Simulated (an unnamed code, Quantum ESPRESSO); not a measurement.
**CaC2 (I4/mmm): third-order response**

Which lines does CaC2 (I4/mmm) show in Raman and infrared spectra?

Calculated with Quantum ESPRESSO 8.0 development, patched; DFT LDA, scalar-relativistic, plane waves, PseudoDojo norm-conserving pseudopotentials.

**1. Starting point**

It takes space group I4/mmm (No. 139, tetragonal). Conventional cell: a = 3.869 Å, b = 3.869 Å, c = 6.404 Å, α = 90.00°, β = 90.00°, γ = 90.00°. Ca has 10 C at 2.58 to 2.81 Å nearest. C has 1 C at 1.25 Å and 5 Ca at 2.58 to 2.81 Å nearest. Farther neighbours are not listed.

**2. A first look**

A cheap run with smearing and empty bands tells whether the crystal has a gap, which decides between fixed occupations and smearing later on.

The input, probe.in:

```
&control
   calculation = 'scf'
   prefix = 'x'
   outdir = './tmp'
   pseudo_dir = './pseudo'
   tprnfor = .true.
   tstress = .true.
   verbosity = 'high'
/
&system
   ibrav = 0
   nat = 3
   ntyp = 2
   ecutwfc = 74.0
   occupations = 'smearing'
   smearing = 'gaussian'
   degauss = 0.01
/
&electrons
   conv_thr = 1.0d-07
   mixing_beta = 0.7
   electron_maxstep = 100
/
ATOMIC_SPECIES
 Ca     40.0780  Ca.upf
 C      12.0110  C.upf
CELL_PARAMETERS angstrom
    -1.934298600    1.934298600    3.202111240
     1.934298600   -1.934298600    3.202111240
     1.934298600    1.934298600   -3.202111240
ATOMIC_POSITIONS crystal
 Ca     0.000000000   0.000000000   0.000000000
 C      0.597892720   0.597892720   0.000000000
 C      0.402107280   0.402107280   0.000000000
K_POINTS automatic
 6 6 6 0 0 0
```

Launch:

```bash
$ OMP_NUM_THREADS=1 mpirun -n 8 pw.x -nk 8 -in probe.in > probe.out
```

Output:

```text
[banners, grids, parts of the stress and lines that vanish by symmetry left out]
Program PWSCF v.8.0dev
     Message from routine setup:
     using ibrav=0 with symmetry is DISCOURAGED, use correct ibrav instead
[...]
kinetic-energy cutoff     =      74.0000  Ry
     charge density cutoff     =     296.0000  Ry
     scf convergence threshold =      1.0E-07
[...]
Exchange-correlation= SLA-PW-NOGX-NOGC
                           (   1   4   0   0   0   0   0)
[...]
16 Sym. Ops., with inversion, found
[...]
(     0          1          0      )
                  (     0          0          1      )
[...]
(  0.0000000  1.0000000  0.0000000 )
                  ( -0.0000000 -0.0000000  1.0000000 )
[...]
(     1          0          0      )
                  (    -1         -1         -1      )
[...]
( -1.0000000 -0.0000000 -0.0000000 )
                  (  0.0000000 -0.0000000 -1.0000000 )
[...]
number of k points=    30  Gaussian smearing, width (Ry)=  0.0100
[...]
c_bands: 11 eigenvalues not converged on the other pools
[...]
End of self-consistent calculation
[...]
the Fermi energy is     5.3239 ev
!    total energy              =    -101.45420333 Ry
[...]
convergence has been achieved in   8 iterations
[...]
atom    1 type  1   force =    -0.00000000    0.00000000    0.00000000
     atom    2 type  2   force =    -0.00000000    0.00000000    0.01053311
     atom    3 type  2   force =     0.00000000   -0.00000000   -0.01053311
[...]
Total force =     0.014896     Total SCF correction =     0.000013
[...]
total   stress  (Ry/bohr**3)                   (kbar)     P=      -44.72
[...]
XML data file, charge density, pseudopotentials, collected wavefunctions

   JOB DONE.
```

The job ended after 4.4 s (8 MPI ranks of Arm Neoverse V2, shared host; 35 s of CPU time).

This step gave:

* volume per atom: 15.97 Å³
* pressure: -4.472 GPa
* gap on the k-mesh: 1.179 eV

A gap of 1.2 eV opens on this mesh, so the crystal is taken as an insulator; the start stands at -4.5 GPa.

**3. Relaxation**

The harmonic expansion starts where the forces on the atoms vanish, and stress shifts the frequencies, so cell and atoms are relaxed with tight thresholds.

The input, relax.in:

```
&control
   calculation = 'vc-relax'
   prefix = 'x'
   outdir = './tmp'
   pseudo_dir = './pseudo'
   tprnfor = .true.
   tstress = .true.
   forc_conv_thr = 2.0d-05
   etot_conv_thr = 1.0d-07
   nstep = 40
/
&system
   ibrav = 0
   nat = 3
   ntyp = 2
   ecutwfc = 74.0
   occupations = 'fixed'
   nbnd = 11
/
&electrons
   conv_thr = 1.0d-11
   mixing_beta = 0.7
   electron_maxstep = 100
/
&ions
/
&cell
   press_conv_thr = 0.2
/
ATOMIC_SPECIES
 Ca     40.0780  Ca.upf
 C      12.0110  C.upf
CELL_PARAMETERS angstrom
    -1.934298600    1.934298600    3.202111240
     1.934298600   -1.934298600    3.202111240
     1.934298600    1.934298600   -3.202111240
ATOMIC_POSITIONS crystal
 Ca     0.000000000   0.000000000   0.000000000
 C      0.597892720   0.597892720   0.000000000
 C      0.402107280   0.402107280   0.000000000
K_POINTS automatic
 8 8 8 0 0 0
```

Launch:

```bash
$ OMP_NUM_THREADS=1 mpirun -n 8 pw.x -nk 8 -in relax.in > relax.out
```

Output:

```text
[banners, grids, parts of the stress and lines that vanish by symmetry left out]
[banner, memory and clock lines left out]
Program PWSCF v.8.0dev

[...]
kinetic-energy cutoff     =      74.0000  Ry
     charge density cutoff     =     296.0000  Ry
     scf convergence threshold =      1.0E-11
[...]
energy convergence thresh.=      1.0E-07
     force convergence thresh. =      2.0E-05
     press convergence thresh. =      2.0E-01
     Exchange-correlation= SLA-PW-NOGX-NOGC
                           (   1   4   0   0   0   0   0)
[...]
16 Sym. Ops., with inversion, found
[...]
number of k points=    59
[...]
c_bands: 8 eigenvalues not converged on the other pools
[...]
c_bands: 3 eigenvalues not converged on the other pools
[...]
c_bands: 4 eigenvalues not converged on the other pools
[...]
End of self-consistent calculation
[...]
highest occupied, lowest unoccupied level (ev):     4.7111    5.8897
!    total energy              =    -101.45420589 Ry
[...]
convergence has been achieved in  12 iterations
[...]
atom    1 type  1   force =     0.00000000   -0.00000000    0.00000000
     atom    2 type  2   force =    -0.00000000   -0.00000000    0.01058380
     atom    3 type  2   force =     0.00000000    0.00000000   -0.01058380
     Total force =     0.014968     Total SCF correction =     0.000002
[...]
total   stress  (Ry/bohr**3)                   (kbar)     P=      -44.72
[...]
number of bfgs steps    =   0
[...]
CELL_PARAMETERS (angstrom)
[...]
ATOMIC_POSITIONS (crystal)
Ca              -0.0000000000        0.0000000000        0.0000000000
C                0.5987672531        0.5987672531       -0.0000000000
C                0.4012327469        0.4012327469        0.0000000000
[...]
New effective cutoffs (rho, wfc):  300.59   75.22
[...]
End of self-consistent calculation
[...]
highest occupied, lowest unoccupied level (ev):     4.9215    6.0187
!    total energy              =    -101.45631905 Ry
[...]
convergence has been achieved in   9 iterations
[...]
atom    1 type  1   force =    -0.00000000   -0.00000000   -0.00000000
     atom    2 type  2   force =    -0.00000000   -0.00000000    0.00426900
     atom    3 type  2   force =     0.00000000    0.00000000   -0.00426900
     Total force =     0.006037     Total SCF correction =     0.000002
[...]
total   stress  (Ry/bohr**3)                   (kbar)     P=      -33.51
[...]
number of bfgs steps    =   1
[...]
CELL_PARAMETERS (angstrom)
[...]
ATOMIC_POSITIONS (crystal)
Ca              -0.0000000000       -0.0000000000       -0.0000000000
[...]
New effective cutoffs (rho, wfc):  308.12   77.12
[...]
End of self-consistent calculation
[...]
highest occupied, lowest unoccupied level (ev):     5.2747    6.2507
!    total energy              =    -101.45804345 Ry
[...]
convergence has been achieved in   7 iterations
[...]
atom    1 type  1   force =     0.00000000    0.00000000    0.00000000
     atom    2 type  2   force =     0.00000000   -0.00000000    0.01610597
     atom    3 type  2   force =    -0.00000000    0.00000000   -0.01610597
     Total force =     0.022777     Total SCF correction =     0.000001
[...]
total   stress  (Ry/bohr**3)                   (kbar)     P=       -6.11
[...]
convergence has been achieved in   6 iterations
[...]
Total force =     0.000025     Total SCF correction =     0.000000
[...]
total   stress  (Ry/bohr**3)                   (kbar)     P=        1.19
[...]
number of bfgs steps    =   5
[...]
highest occupied, lowest unoccupied level (ev):     5.5157    6.3652
!    total energy              =    -101.45845311 Ry
[...]
convergence has been achieved in   7 iterations
[...]
Total force =     0.000005     Total SCF correction =     0.000000
[...]
total   stress  (Ry/bohr**3)                   (kbar)     P=        0.20
[...]
number of bfgs steps    =   6
[...]
New effective cutoffs (rho, wfc):  313.62   78.50
[...]
highest occupied, lowest unoccupied level (ev):     5.5163    6.3650
!    total energy              =    -101.45845345 Ry
[...]
convergence has been achieved in   6 iterations
[...]
atom    2 type  2   force =    -0.00000000    0.00000000    0.00000026
     atom    3 type  2   force =    -0.00000000   -0.00000000   -0.00000026
     Total force =     0.000000     Total SCF correction =     0.000000
[...]
total   stress  (Ry/bohr**3)                   (kbar)     P=        0.01
[...]
number of bfgs steps    =   7
[...]
small trust_radius: resetting bfgs history
[...]
CELL_PARAMETERS (angstrom)
[...]
ATOMIC_POSITIONS (crystal)
[...]
New effective cutoffs (rho, wfc):  313.62   78.50
[...]
End of self-consistent calculation
[...]
highest occupied, lowest unoccupied level (ev):     5.5163    6.3650
!    total energy              =    -101.45845345 Ry
[...]
convergence has been achieved in   3 iterations
[...]
atom    1 type  1   force =     0.00000000    0.00000000   -0.00000000
     atom    2 type  2   force =     0.00000000   -0.00000000   -0.00000926
     atom    3 type  2   force =     0.00000000   -0.00000000    0.00000926
     Total force =     0.000013     Total SCF correction =     0.000000
[...]
total   stress  (Ry/bohr**3)                   (kbar)     P=       -0.00
[...]
bfgs converged in  10 scf cycles and   8 bfgs steps
[...]
End of BFGS Geometry Optimization
     Final enthalpy           =    -101.4584534464 Ry
     File ./tmp/x.bfgs deleted, as requested
[...]
CELL_PARAMETERS (angstrom)
[...]
ATOMIC_POSITIONS (crystal)
[...]
C                0.5999127321        0.5999127321       -0.0000000000
C                0.4000872679        0.4000872679        0.0000000000
[...]
Final scf calculation at the relaxed structure.
[...]
kinetic-energy cutoff     =      74.0000  Ry
     charge density cutoff     =     296.0000  Ry
     scf convergence threshold =      1.0E-13
[...]
press convergence thresh. =      2.0E-01
     Exchange-correlation= SLA-PW-NOGX-NOGC
                           (   1   4   0   0   0   0   0)
[...]
16 Sym. Ops., with inversion, found
[...]
number of k points=    59
[...]
c_bands: 8 eigenvalues not converged on the other pools
[...]
c_bands: 2 eigenvalues not converged on the other pools
[...]
c_bands: 3 eigenvalues not converged on the other pools
[...]
c_bands: 1 eigenvalues not converged on the other pools
[...]
End of self-consistent calculation
[...]
highest occupied, lowest unoccupied level (ev):     5.5167    6.3652
!    total energy              =    -101.45812239 Ry
[...]
convergence has been achieved in  12 iterations
[...]
atom    1 type  1   force =    -0.00000000   -0.00000000   -0.00000000
     atom    2 type  2   force =    -0.00000000   -0.00000000    0.00003462
     atom    3 type  2   force =     0.00000000    0.00000000   -0.00003462
     Total force =     0.000049     Total SCF correction =     0.000000
[...]
total   stress  (Ry/bohr**3)                   (kbar)     P=       -1.41
[...]
XML data file, charge density, pseudopotentials, collected wavefunctions
```

Elapsed: 60 s, on 8 MPI ranks.

Relaxation path:

| step | energy less that of the first step (eV) | largest force (eV/Å) | pressure (GPa) | volume (Å³) |
| --- | --- | --- | --- | --- |
| 1 | 0.0000 | 0.2721 | -4.47 | 47.92 |
| 2 | -0.0288 | 0.1098 | -3.35 | 46.84 |
| 3 | -0.0522 | 0.4141 | -0.61 | 45.17 |
| 4 | -0.0449 | 1.3153 | -1.05 | 43.93 |
| 5 | -0.0558 | 0.2446 | -0.81 | 44.71 |
| 6 | -0.0571 | 0.0113 | 0.18 | 44.25 |
| 7 | -0.0575 | 0.0005 | 0.12 | 44.25 |
| 8 | -0.0578 | 0.0001 | 0.02 | 44.25 |
| 9 | -0.0578 | 0.0000 | 0.00 | 44.25 |
| 10 | -0.0578 | 0.0002 | 0.00 | 44.25 |
| 11 | -0.0533 | 0.0009 | -0.14 | 44.25 |

| conventional cell, symmetrised | before | after | change |
| --- | --- | --- | --- |
| a (Å) | 3.869 | 3.756 | -2.9 % |
| b (Å) | 3.869 | 3.756 | -2.9 % |
| c (Å) | 6.404 | 6.273 | -2.0 % |
| volume (Å³/atom) | 15.97 | 14.75 | -7.7 % |

The atoms that moved most (Å, as changes of fractional coordinates times the final cell):

| atom | dx | dy | dz | length |
| --- | --- | --- | --- | --- |
| C3 | 0.000 | 0.000 | -0.013 | 0.013 |
| C2 | 0.000 | 0.000 | 0.013 | 0.013 |

The relaxed structure:

```xyz
3
Lattice="-1.8780 1.8780 3.1367 1.8780 -1.8780 3.1367 1.8780 1.8780 -3.1367" Properties=species:S:1:pos:R:3 pbc="T T T"
Ca    0.0000    0.0000    0.0000
C     0.0000    0.0000    3.7635
C     0.0000    0.0000    2.5099
```

The last row of the table of steps is pw.x's closing run on a basis chosen anew for the final cell, so its energy can jump.

Numbers from this step:

```
volume per atom   : 14.75 Å³
pressure          : -0.141 GPa
gap on the k-mesh : 0.8485 eV
```

The volume changes by -7.7 % from the cell with which this run began.

**4. Self-consistent run for the response**

Perturbation theory inherits every error of the wavefunctions, so the threshold is set near the limit of the arithmetic. With a gap, occupations are fixed, which also allows the response to an electric field.

The input, scf.in:

```
&control
   calculation = 'scf'
   prefix = 'x'
   outdir = './tmp'
   pseudo_dir = './pseudo'
   tprnfor = .true.
   tstress = .true.
/
&system
   ibrav = 0
   nat = 3
   ntyp = 2
   ecutwfc = 74.0
   occupations = 'fixed'
   nbnd = 11
/
&electrons
   conv_thr = 1.0d-12
   mixing_beta = 0.7
   electron_maxstep = 100
/
ATOMIC_SPECIES
 Ca     40.0780  Ca.upf
 C      12.0110  C.upf
CELL_PARAMETERS angstrom
    -1.878021207    1.878021207    3.136691746
     1.878021207   -1.878021207    3.136691746
     1.878021207    1.878021207   -3.136691746
ATOMIC_POSITIONS crystal
 Ca     0.000000000   0.000000000   0.000000000
 C      0.599912732   0.599912732   0.000000000
 C      0.400087268   0.400087268   0.000000000
K_POINTS automatic
 8 8 8 0 0 0
```

Launch:

```bash
$ OMP_NUM_THREADS=1 mpirun -n 8 pw.x -nk 8 -in scf.in > scf.out
```

Output:

```text
[banners, grids, parts of the stress and lines that vanish by symmetry left out]
[banner, memory and clock lines left out]
Program PWSCF v.8.0dev

[...]
kinetic-energy cutoff     =      74.0000  Ry
     charge density cutoff     =     296.0000  Ry
     scf convergence threshold =      1.0E-12
[...]
Exchange-correlation= SLA-PW-NOGX-NOGC
                           (   1   4   0   0   0   0   0)
[...]
16 Sym. Ops., with inversion, found
[...]
number of k points=    59
[...]
c_bands: 7 eigenvalues not converged on the other pools
[...]
c_bands: 1 eigenvalues not converged on the other pools
[...]
End of self-consistent calculation
[...]
highest occupied, lowest unoccupied level (ev):     5.5167    6.3652
!    total energy              =    -101.45812239 Ry
[...]
convergence has been achieved in  12 iterations
[...]
atom    1 type  1   force =     0.00000000    0.00000000    0.00000000
     atom    2 type  2   force =     0.00000000    0.00000000    0.00003495
     atom    3 type  2   force =    -0.00000000   -0.00000000   -0.00003495
     Total force =     0.000049     Total SCF correction =     0.000000
[...]
total   stress  (Ry/bohr**3)                   (kbar)     P=       -1.41
[...]
XML data file, charge density, pseudopotentials, collected wavefunctions
```

It took 9.2 s on 8 MPI ranks.

The cell stands at -0.14 GPa, close enough for phonons.

[end of part 1 of 3]

[Host names and launcher messages were left out of these logs when they were recorded.]

[Logs are printed without paths, hosts, clocks, repeated set-up lines and the standing remarks that a program may print on its own settings, such as how far it seeks lower states.]

[Hosts, paths, dates, database ids (printed as entryN), source tags and the programs' standing remarks are cut or masked in the printed files.]
